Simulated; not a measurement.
### Lattice dynamics of Na3Sc (built on the sites of a database entry of LuTl3)

Symmetry: Pm-3m, No. 221, cubic system. Conventional cell: a = 4.978 Å, b = 4.978 Å, c = 4.978 Å, α = 90.00°, β = 90.00°, γ = 90.00°. Sc has 12 Na at 3.52 Å nearest. Nearest to Na lie 8 Na at 3.52 Å and 4 Sc at 3.52 Å. Farther neighbours are not listed.

```
Sc Na
1.0
     4.97822    0.00000    0.00000
     0.00000    4.97822    0.00000
     0.00000    0.00000    4.97822
Sc Na
1 3
Cartesian
  0.0000 0.0000 0.0000
  0.0000 2.4891 2.4891
  2.4891 0.0000 2.4891
  2.4891 2.4891 0.0000
```

```yaml
method: DFT PBEsol, scalar-relativistic, plane waves, PAW
program: unnamed code
settings_of_one_run: cutoff 420 eV, 8×8×8 k-mesh, 2×2×2 q-mesh, Methfessel-Paxton occupations, smearing width 0.15 eV
cost: 4 runs, 2.1 min in all on 8 threads of Arm Neoverse V1, shared host (the runs of this entry)
notes: The structure was built from a prototype and need not be the compound’s stable phase. The program’s warnings: eigensolver not converged. With no gap, or one that is small against the smearing, the frequencies hang on the k mesh and the smearing, most of all near Kohn anomalies. A phonon run warned that its eigensolver left some bands unconverged in a pass. The starting cell was built on a prototype and not taken from a measurement, so the phase need not exist. These are harmonic frequencies at zero temperature: anharmonic shifts, linewidths and thermal expansion are left out.
space_group_after_relaxation_within_0p01_a: Pm-3m
volume_per_atom: 30.8 Å³
electronic_character: no gap on this mesh
highest_optical_mode_at_the_zone_centre_no_lo_to_term: 176 cm⁻¹
lowest_optical_zone_centre_mode: 112 cm⁻¹
lowest_mode_on_the_q_mesh_acoustic_modes_at_gamma_apart: 7.1 cm⁻¹
highest_frequency_on_the_path_or_at_a_solved_wavevector: 176 cm⁻¹
zero_point_energy_per_atom: 20.9 meV
heat_capacity_at_300_k: 24.3 J/(mol atoms K)
vibrational_entropy_at_300_k: 43.1 J/(mol atoms K)
debye_temperature_second_moment: 222 K
imaginary_modes_on_the_2x2x2_q_mesh: none
```

The structure is a minimum as far as tested: no mode is imaginary at the 4 irreducible wavevectors of the 2×2×2 mesh, and the softest away from the acoustic zeros lies at 7 cm⁻¹. The optical modes at Γ span 112 to 176 cm⁻¹.

[Logs are printed without paths, hosts, clocks, repeated set-up lines and the standing remarks that a program may print on its own settings, such as how far it seeks lower states.]

[Hosts, paths, dates, database ids (printed as entryN), source tags and the programs' standing remarks are cut or masked in the printed files.]
